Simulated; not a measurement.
## Metal on semiconductor: SiC/GaN/HfN

Aim: where the metal's Fermi level sits in the semiconductor's gap in SiC/GaN/HfN, and what the stack passes. The semiconductor is SiC zinc blende(111), undoped, with its far face capped by hydrogen, and the metal is HfN rock salt(111), with GaN zinc blende(111) between them (whole bilayers). After relaxation the nearest pair at the metal is N–Ga at 1.88 Å, along the normal. The common net has a side of 3.097 Å, which strains the semiconductor by +0.0 %, the layer between by -3.7 % and the metal by -3.3 %, against typed lattice constants near PBE's. The first steps treat the bulk crystals alone.

Calculated with an electronic-structure code; PBE DFT, plane waves, PAW files, in the first sound run; inputs show where later runs differ.

Report form: the programs' logs are mostly left out.

## Step 1: Starting point

The structure is cubic, space group F-43m (No. 216). The conventional cell has a = 4.380 Å, b = 4.380 Å, c = 4.380 Å, α = 90.00°, β = 90.00°, γ = 90.00°. Si has 4 C at 1.90 Å nearest. Nearest to C lie 4 Si at 1.90 Å. Farther neighbours are not listed.

## Step 2: Layer spacing of the electrode, electrode SiC zinc blende(111)

The electrode is held to the junction's net and relaxed along the normal; its spacing is used for the ideal lead layers.

The input, input.yaml:

```yaml
crystal:
  lattice:
    - [3.097, 0.0, 0.0]
    - [-1.5485, 2.6820806755, 0.0]
    - [0.0, 0.0, 7.5866014998]
  atoms:
    - { symbol: Si, position: [0.0, 0.0, 0.0] }
    - { symbol: C, position: [0.0, 0.0, 0.25] }
    - { symbol: Si, position: [0.3333333333, 0.6666666667, 0.3333333333] }
    - { symbol: C, position: [0.3333333333, 0.6666666667, 0.5833333333] }
    - { symbol: Si, position: [0.6666666667, 0.3333333333, 0.6666666667] }
    - { symbol: C, position: [0.6666666667, 0.3333333333, 0.9166666667] }
kpoints:
  mp_grid: { grid: [12, 12, 4] }
scf:
  occupations: { method: fermi_dirac, width: 0.1 }
  max_iter: 150
hamiltonian:
  xc: pbe
relax:
  f_tol: 0.01
  max_steps: 40
  cell: { fix: [a, b, angles] }
```

Run with:

```
$ dft run input.yaml --threads 4 --pin off --max-ram 16384MiB --backend cpu --events-out ev --progress --plain --runs-dir out
```

Wall time 5.3 s (4 threads of Arm Neoverse V2, shared host); peak memory 0.42 GiB.

Little changed from the start: no atom moved by 0.005 Å and no cell edge by 0.1 %.

This step gave:

- free energy: -2661.4807 eV
- Fermi energy: 10.07 eV
- pressure: -0.01165 GPa

## Step 3: The strained electrode, electrode HfN rock salt(111)

System of this step: HfN. Symmetry: R-3m, No. 166, trigonal system. Conventional cell: a = 3.097 Å, b = 3.097 Å, c = 8.028 Å, α = 90.00°, β = 90.00°, γ = 120.00°. Nearest to Hf lie 6 N at 2.23 Å. N has 6 Hf at 2.23 Å nearest. Farther neighbours and most contacts between anions are not listed.

input.yaml, the sections that differ from step 2:

```yaml
crystal:
  lattice:
    - [3.097, 0.0, 0.0]
    - [-1.5485, 2.6820806755, 0.0]
    - [0.0, 0.0, 8.0282744557]
  atoms:
    - { symbol: Hf, position: [0.0, 0.0, 0.0] }
    - { symbol: "N", position: [0.3333333333, 0.6666666667, 0.1666666667] }
    - { symbol: Hf, position: [0.6666666667, 0.3333333333, 0.3333333333] }
    - { symbol: "N", position: [0.0, 0.0, 0.5] }
    - { symbol: Hf, position: [0.3333333333, 0.6666666667, 0.6666666667] }
    - { symbol: "N", position: [0.6666666667, 0.3333333333, 0.8333333333] }
# kpoints, scf, hamiltonian, relax: as in step 2
```

The job ended after 19 s (4 threads; peak memory 0.54 GiB; 73 s of CPU time).

This run has no spin polarisation although its electron count is odd.

Step by step:

```csv
step,energy less that of the first step (eV),largest force component (eV/Å),pressure (GPa),volume (Å³)
1,0.0000,0.0000,16.84,66.69
2,-0.0075,0.0000,9.55,68.25
3,-0.0177,0.0000,12.20,67.66
4,-0.0177,0.0000,12.27,67.64
5*,-0.0215,0.0000,12.33,67.64
6,-0.0214,0.0000,12.25,67.66
7*,-0.0215,0.0000,12.25,67.66
```

Relaxation steps marked * repeat the geometry before them on a plane-wave basis chosen anew for their cell, so energy and pressure can jump there.

The run keeps the 36 symmetry operations that it works with, so distortions that break them were not tested.

```csv
"conventional cell, symmetrised",before,after,change
a (Å),3.097,3.097,-0.0 %
b (Å),3.097,3.097,-0.0 %
c (Å),8.028,8.145,+1.5 %
volume (Å³/atom),11.11,11.28,+1.5 %
```

The relaxed structure:

```xyz
6
Lattice="3.0970 0.0000 0.0000 -1.5485 2.6821 0.0000 0.0000 0.0000 8.1455" Properties=species:S:1:pos:R:3 pbc="T T T"
Hf    0.0000    0.0000    0.0000
N     0.0000    1.7881    1.3576
Hf    1.5485    0.8940    2.7152
N     0.0000    0.0000    4.0727
Hf    0.0000    1.7881    5.4303
N     1.5485    0.8940    6.7879
```

This step gave:

* free energy: -48325.8138 eV
* Fermi energy: 24.37 eV
* pressure: 12.25 GPa

## Step 4: Relaxation

System of this step: SiC/GaN/HfN. The cell holds 18 atoms: 3 C, 3 Si, 6 N, 3 Ga, 2 Hf and 1 H. Its edges and angles: a = 3.097 Å, b = 3.097 Å, c = 36.958 Å, α = 90.0°, β = 90.0°, γ = 120.0°. Vacuum lies along c.

The bonds at the contact set its dipole, and with it the barrier heights, so the interface is relaxed first in a short slab. The dipole correction removes the field between the unlike outer faces.

The input, input.yaml:

```yaml
crystal:
  lattice:
    - [3.097, 0.0, 0.0]
    - [-1.5485, 2.6820806755, 0.0]
    - [0.0, 0.0, 36.9575072327]
  atoms:
    - { symbol: C, position: [0.0, 0.0, 0.2164648159] }
    - { symbol: Si, position: [0.33333333, 0.66666667, 0.2335714023] }
    - { symbol: C, position: [0.33333333, 0.66666667, 0.2848911616] }
    - { symbol: Si, position: [0.66666667, 0.33333333, 0.3019977481] }
    - { symbol: C, position: [0.66666667, 0.33333333, 0.3533175073] }
    - { symbol: Si, position: [0.0, 0.0, 0.3704240938] }
    - { symbol: "N", position: [0.0, 0.0, 0.4210227445] }
    - { symbol: Ga, position: [0.33333333, 0.66666667, 0.4392580206] }
    - { symbol: "N", position: [0.33333333, 0.66666667, 0.4939638489] }
    - { symbol: Ga, position: [0.66666667, 0.33333333, 0.512199125] }
    - { symbol: "N", position: [0.66666667, 0.33333333, 0.5669049533] }
    - { symbol: Ga, position: [0.0, 0.0, 0.5851402295] }
    - { symbol: "N", position: [0.0, 0.0, 0.6387152714] }
    - { symbol: Hf, position: [0.33333333, 0.66666667, 0.6749202496] }
    - { symbol: "N", position: [0.66666667, 0.33333333, 0.7111252277] }
    - { symbol: Hf, position: [0.0, 0.0, 0.7473302059] }
    - { symbol: "N", position: [0.33333333, 0.66666667, 0.7835351841] }
    - { symbol: H, position: [0.0, 0.0, 0.1867009037] }
kpoints:
  mp_grid: { grid: [8, 8, 1] }
scf:
  occupations: { method: fermi_dirac, width: 0.1 }
  max_iter: 150
hamiltonian:
  xc: pbe
efield:
  axis: 3
  dipole_correction: true
relax:
  f_tol: 0.04
  max_steps: 60
output:
  forces: true
```

Run time: 62 s. Hardware: 4 threads; peak memory 1.1 GiB; 4.1 min of CPU time.

Step by step:

| step | energy less that of the first step (eV) | largest force component (eV/Å) |
| --- | --- | --- |
| 1 | 0.0000 | 6.6062 |
| 2 | -1.8298 | 1.8521 |
| 3 | -2.1146 | 1.2859 |
| 4 | -2.1882 | 0.6321 |
| 5 | -2.1992 | 0.9493 |
| 6 | -2.2168 | 0.0317 |
| 7 | -2.2168 | 0.0316 |

Forces are held to the 6 operations that the run works with; a distortion that breaks them can't arise in this run.

The atoms that moved most (Å):

| atom | dx | dy | dz | length |
| --- | --- | --- | --- | --- |
| N17 | 0.000 | 0.000 | -0.436 | 0.436 |
| N15 | 0.000 | 0.000 | -0.285 | 0.285 |
| Hf14 | 0.000 | 0.000 | -0.217 | 0.217 |
| C1 | 0.000 | 0.000 | 0.147 | 0.147 |
| H18 | 0.000 | 0.000 | 0.141 | 0.141 |
| C5 | 0.000 | 0.000 | 0.112 | 0.112 |
| C3 | 0.000 | 0.000 | 0.111 | 0.111 |
| Si2 | 0.000 | 0.000 | 0.109 | 0.109 |

Numbers from this step:

- free energy: -47782.1515 eV
- Fermi energy: 6.453 eV
- work function, upper face: 7.830 eV
- work function, lower face: 2.000 eV
- dipole moment: -0.2676 e·Å
- dipole field: -0.1577 V/Å

The largest force component on a free atom ends at 0.032 eV/Å. The work functions of the outer faces are 2.00 and 7.83 eV.

## Step 5: The contact's transmission, atomic planes in the barrier 4, gap between the electrodes 7.12 Å

This step: PBE DFT, plane waves, PAW files; ballistic transmission by layer matching between semi-infinite leads.

System of this step: SiC/GaN/HfN. The cell holds 32 atoms: 7 C, 7 Si, 9 N, 2 Ga, 6 Hf and 1 H. Its edges and angles: a = 3.097 Å, b = 3.097 Å, c = 54.012 Å, α = 90.0°, β = 90.0°, γ = 120.0°. Regions: left electrode, 14 atoms (7 C and 7 Si); barrier, 4 atoms (2 N and 2 Ga); right electrode, 13 atoms (7 N and 6 Hf). Vacuum lies along c.

The semiconductor is one lead and the metal the other. The lead's open channels mark its band edges against the Fermi level.

The input, input.yaml:

```yaml
crystal:
  lattice:
    - [3.097, 0.0, 0.0]
    - [-1.5485, 2.6820806755, 0.0]
    - [0.0, 0.0, 54.0119493948]
  atoms:
    - { symbol: C, position: [0.66666667, 0.33333333, 0.1499668146] }
    - { symbol: Si, position: [0.0, 0.0, 0.1616699533] }
    - { symbol: C, position: [0.0, 0.0, 0.1967837219] }
    - { symbol: Si, position: [0.33333333, 0.66666667, 0.2084868606] }
    - { symbol: C, position: [0.33333333, 0.66666667, 0.2436006293] }
    - { symbol: Si, position: [0.66666667, 0.33333333, 0.255303768] }
    - { symbol: C, position: [0.66666667, 0.33333333, 0.2904175366] }
    - { symbol: Si, position: [0.0, 0.0, 0.3021206753] }
    - { symbol: C, position: [0.0, 0.0, 0.337234444] }
    - { symbol: Si, position: [0.33333333, 0.66666667, 0.3489375827] }
    - { symbol: C, position: [0.33333333, 0.66666667, 0.3840513514] }
    - { symbol: Si, position: [0.66666667, 0.33333333, 0.39575449] }
    - { symbol: C, position: [0.66666667, 0.33333333, 0.431079648] }
    - { symbol: Si, position: [0.0, 0.0, 0.4421700884] }
    - { symbol: "N", position: [0.0, 0.0, 0.4752188447] }
    - { symbol: Ga, position: [0.33333333, 0.66666667, 0.4897028473] }
    - { symbol: "N", position: [0.33333333, 0.66666667, 0.5248539774] }
    - { symbol: Ga, position: [0.66666667, 0.33333333, 0.5391471415] }
    - { symbol: "N", position: [0.66666667, 0.33333333, 0.5739740581] }
    - { symbol: Hf, position: [0.0, 0.0, 0.5955297845] }
    - { symbol: "N", position: [0.33333333, 0.66666667, 0.6190512857] }
    - { symbol: Hf, position: [0.66666667, 0.33333333, 0.644186062] }
    - { symbol: "N", position: [0.0, 0.0, 0.6693208384] }
    - { symbol: Hf, position: [0.33333333, 0.66666667, 0.6944556147] }
    - { symbol: "N", position: [0.66666667, 0.33333333, 0.7195903911] }
    - { symbol: Hf, position: [0.0, 0.0, 0.7447251674] }
    - { symbol: "N", position: [0.33333333, 0.66666667, 0.7698599438] }
    - { symbol: Hf, position: [0.66666667, 0.33333333, 0.7949947201] }
    - { symbol: "N", position: [0.0, 0.0, 0.8201294964] }
    - { symbol: Hf, position: [0.33333333, 0.66666667, 0.8452642728] }
    - { symbol: "N", position: [0.66666667, 0.33333333, 0.8703990491] }
    - { symbol: H, position: [0.66666667, 0.33333333, 0.1296009509] }
kpoints:
  mp_grid: { grid: [12, 12, 1] }
scf:
  occupations: { method: fermi_dirac, width: 0.1 }
  max_iter: 150
hamiltonian:
  xc: pbe
efield:
  axis: 3
  dipole_correction: true
output:
  transmission:
    kmesh: [18, 18]
    e_range: [-2.5, 2.5]
    de: 0.05
    leads: [[5, 7], [24, 26]]
  dos: { projected: true, e_range: [-6, 5], de: 0.05 }
  write_potential: true
  write_density: true
  volumetric_format: npy
  elf: true
```

Wall time 3.1 min (4 threads); peak memory 2.9 GiB.

Numbers from this step:

```
free energy                                         : -111595.7779 eV
Fermi energy                                        : 10.84 eV
level to which the leads are filled                 : 0 eV from the Fermi level
transmission at the Fermi level (a spin, zone mean) : 4.17e-5
channels of the lower lead                          : 0.02778
channels of the upper lead                          : 1.185
potential step in the lower lead                    : 129.7 meV
potential step in the upper lead                    : 90.1 meV
```

One spin. Table of transmission, zone mean by energy, zero at the Fermi level:

```
energy (eV)  transmission, zone mean
     -2.400                   4.1e-4
     -2.200                   1.1e-4
     -2.000                   4.5e-5
     -1.800                        0
     -1.600                        0
     -1.400                        0
     -1.200                        0
     -1.000                        0
     -0.800                        0
     -0.600                        0
     -0.400                        0
     -0.200                        0
      0.000                   4.2e-5
      0.200                   9.7e-5
      0.400                   2.7e-4
      0.600                   3.9e-4
      0.800                   7.0e-4
      1.000                  0.00134
      1.200                  0.00222
      1.400                  0.00424
      1.600                   0.0161
      1.800                   0.0273
      2.000                   0.0644
      2.200                    0.119
      2.400                    0.267
```

One spin. Open channels, zone mean against energy, zero at the Fermi level:

```
energy (eV)  lower lead  upper lead
     -2.400       0.769       0.324
     -2.200       0.583       0.398
     -2.000       0.435       0.417
     -1.800       0.287       0.491
     -1.600      0.0648       0.602
     -1.400           0       0.657
     -1.200           0       0.694
     -1.000           0       0.864
     -0.800           0       0.957
     -0.600           0        1.03
     -0.400           0        1.07
     -0.200           0        1.09
      0.000      0.0278        1.19
      0.200      0.0648        1.30
      0.400       0.120         1.5
      0.600       0.176         1.5
      0.800       0.213        1.56
      1.000       0.306        1.59
      1.200       0.343        1.65
      1.400       0.361        1.57
      1.600       0.509        1.67
      1.800       0.565        1.69
      2.000       0.602        1.59
      2.200       0.639        1.78
      2.400       0.843        1.95
```

Transmission over k1 and k2. At 0.0000 eV from the Fermi level.

Ten even steps from '0' (0.00 × 1e-3) to '9' (1.59 × 1e-3):
```
090000000900000000
000000000000000000
000000000000000000
000000000000000000
000000000000000000
000000000000000000
000000000000000000
000000000000000000
890000000000000009
000000000000000000
000000000000000000
000000000000000000
000000000000000000
000000000000000000
000000000000000000
000000000000000000
000000000900000009
800000000800000000
```
Columns: k1 (b1) from -0.5 to 0.444; rows upwards: k2 (b2) from -0.5 to 0.444.

Projected DOS an atom over height of the atomic layer and energy from the Fermi level. Layers: H C Si C Si C Si C Si C Si C Si C Si N Ga N Ga N Hf N Hf N Hf N Hf N Hf N Hf N; projections on atoms miss part of the total, and the computed bands can run out at the top of the range; a column is the mean of 2 neighbouring layers, the last of those left over.

Values in states/eV, 22 rows by 16 columns, each cell a mean:
```
0.16 0.31 0.24 0.21 0.21 0.21 0.20 0.25 0.33 0.30 0.64 0.83 0.84 0.89 0.95 0.56
0.17 0.30 0.25 0.30 0.32 0.33 0.31 0.28 0.28 0.28 0.67 0.89 0.92 0.81 0.86 0.63
0.19 0.35 0.31 0.28 0.27 0.29 0.33 0.28 0.29 0.25 0.55 0.64 0.61 0.67 0.60 0.58
0.18 0.27 0.34 0.39 0.37 0.32 0.34 0.35 0.42 0.23 0.65 0.70 0.75 0.71 0.65 0.58
0.14 0.16 0.16 0.15 0.18 0.22 0.30 0.34 0.39 0.20 0.59 0.56 0.61 0.57 0.45 0.43
0.10 0.12 0.15 0.16 0.15 0.14 0.15 0.22 0.26 0.13 0.40 0.34 0.38 0.39 0.32 0.22
0.03 0.09 0.12 0.10 0.13 0.17 0.17 0.25 0.19 0.10 0.36 0.39 0.41 0.44 0.40 0.22
0.01 0.05 0.08 0.07 0.07 0.06 0.06 0.11 0.10 0.08 0.31 0.33 0.37 0.40 0.39 0.18
0.01 0.03 0.05 0.07 0.07 0.08 0.10 0.10 0.05 0.05 0.23 0.31 0.35 0.36 0.34 0.17
0.00 0.00 0.01 0.02 0.03 0.04 0.05 0.04 0.02 0.04 0.17 0.30 0.32 0.26 0.29 0.26
0.00 0.00 0.00 0.00 0.01 0.01 0.01 0.01 0.01 0.04 0.16 0.29 0.29 0.27 0.35 1.67
0.00 0.00 0.00 0.00 0.00 0.00 0.00 0.00 0.01 0.04 0.10 0.23 0.18 0.22 0.16 0.99
0.02 0.01 0.00 0.00 0.00 0.00 0.00 0.00 0.00 0.04 0.07 0.19 0.19 0.19 0.17 0.84
0.17 0.12 0.11 0.10 0.06 0.02 0.01 0.00 0.01 0.03 0.05 0.11 0.13 0.11 0.13 0.60
0.24 0.29 0.33 0.34 0.29 0.17 0.07 0.03 0.22 0.64 0.27 0.10 0.09 0.08 0.13 1.06
0.34 0.52 0.55 0.52 0.47 0.39 0.23 0.11 0.31 0.83 0.27 0.07 0.05 0.07 0.07 0.13
0.34 0.58 0.54 0.48 0.54 0.54 0.43 0.24 0.36 0.38 0.17 0.09 0.08 0.08 0.06 0.03
0.32 0.65 0.49 0.56 0.53 0.57 0.57 0.48 0.68 0.62 0.31 0.26 0.25 0.27 0.26 0.08
0.32 0.59 0.51 0.55 0.53 0.51 0.53 0.56 0.78 0.92 0.45 0.48 0.42 0.43 0.69 0.18
0.32 0.49 0.55 0.51 0.55 0.55 0.59 0.52 0.47 0.35 0.53 0.65 0.72 0.73 1.21 0.26
0.35 0.37 0.41 0.38 0.39 0.47 0.51 0.63 0.55 0.35 1.32 1.27 1.28 1.32 1.19 0.20
0.40 0.33 0.36 0.37 0.39 0.40 0.44 0.52 0.44 0.29 1.03 1.24 1.22 1.13 1.01 0.18
```
Columns: height of the atomic layer (Å) from 7.55 to 46.3 (not evenly spaced); rows upwards: energy from the Fermi level (eV) from -6 to 5.

Valence density in the ca plane at fractional y = 0.333, with atoms of C and Si and Ga and N and Hf and H within 0.2 Å of it. It is the smooth field of the valence electrons, not physical close to the nuclei.

Ten steps, logarithmic in the rise over the least value, from '0' (0 e/Å³) to '9' (33 e/Å³), each cell a mean:
```
01100001111111222100000000001122111222111011
00000001100123333100000000001377423444210001
00000001000123333100000000001499623554210001
00000001111122332100000000001366422443210001
11100001111111222100001000001122111222111111
12210011111000111100112110011110000011222111
22211011110000011001122210011110000001232222
12110011111000111100111110001111000011222111
```
Columns run along c (16.0 Å, from fractional 0.33 to 0.63 of the cell), rows up along a (3.1 Å). Atoms in or near the plane, at fractional coordinates: Si at (0.40, 0.67), C at (0.43, 0.67), Ga at (0.54, 0.67), N at (0.57, 0.67).

Electrostatic potential energy in the ca plane at fractional y = 0.333, with atoms of C and Si and Ga and N and Hf and H within 0.2 Å of it. With pseudopotentials it is smooth inside the atoms' cores, unlike the true potential.

Ten even steps from '0' (-42 eV) to '9' (16 eV), each cell a mean:
```
99999999999999999999987889999998899875468887
99999999999999999986741379999999999850016730
99999999999999999961410069999999999730005610
99999999999999999987751489999999999851026741
99999999999999999999988889999988899986578987
99999999999999999999998878899877889988889998
99999999999999999999998777898877789988999998
99999999999999999999998878899887899988889998
```
Columns run along c (16.0 Å, from fractional 0.00 to 0.30 of the cell; values clipped at the 3rd and 97th percentile), rows up along a (3.1 Å). Atoms in or near the plane, at fractional coordinates: C at (0.15, 0.67), Si at (0.26, 0.67), C at (0.29, 0.67), H at (0.13, 0.67).

ELF in the ca plane at fractional y = 0.333, with atoms of C and Si and Ga and N and Hf and H within 0.2 Å of it. It is the smooth field of the valence electrons, not physical close to the nuclei.

Ten even steps from '0' (0.02) to '9' (0.91), each cell a mean:
```
31134542125775457789731123211123221225887410
30001110013321499657730000000001200027867741
30000000012123599305740000000001101027615852
30001110024432488667730001100011200126878731
31235642136875456789731133211123322225787310
33579973346786212467522565321245653111332122
34689984346775200244323676321246764100000233
33478973246786313577522465321235642112442122
```
Columns run along c (16.0 Å, from fractional 0.31 to 0.61 of the cell), rows up along a (3.1 Å). Atoms in or near the plane, at fractional coordinates: Si at (0.40, 0.67), C at (0.43, 0.67), Ga at (0.54, 0.67), N at (0.57, 0.67).

The semiconductor's channels close between -1.55 and -0.15 eV. In the worse lead the potential repeats within 130 meV, which the program flags as too much for a lead, so a field runs through the lead, as a polar stacking gives, or the lead is short. At one or more of this run's solves the program warned of density in the dipole ramp over its bound, where dipole, forces and levels can be off.

[end of part 1 of 3]

[Logs are printed without paths, hosts, clocks, repeated set-up lines and the standing remarks that a program may print on its own settings, such as how far it seeks lower states.]

[Hosts, paths, dates, database ids (printed as entryN), source tags and the programs' standing remarks are cut or masked in the printed files.]
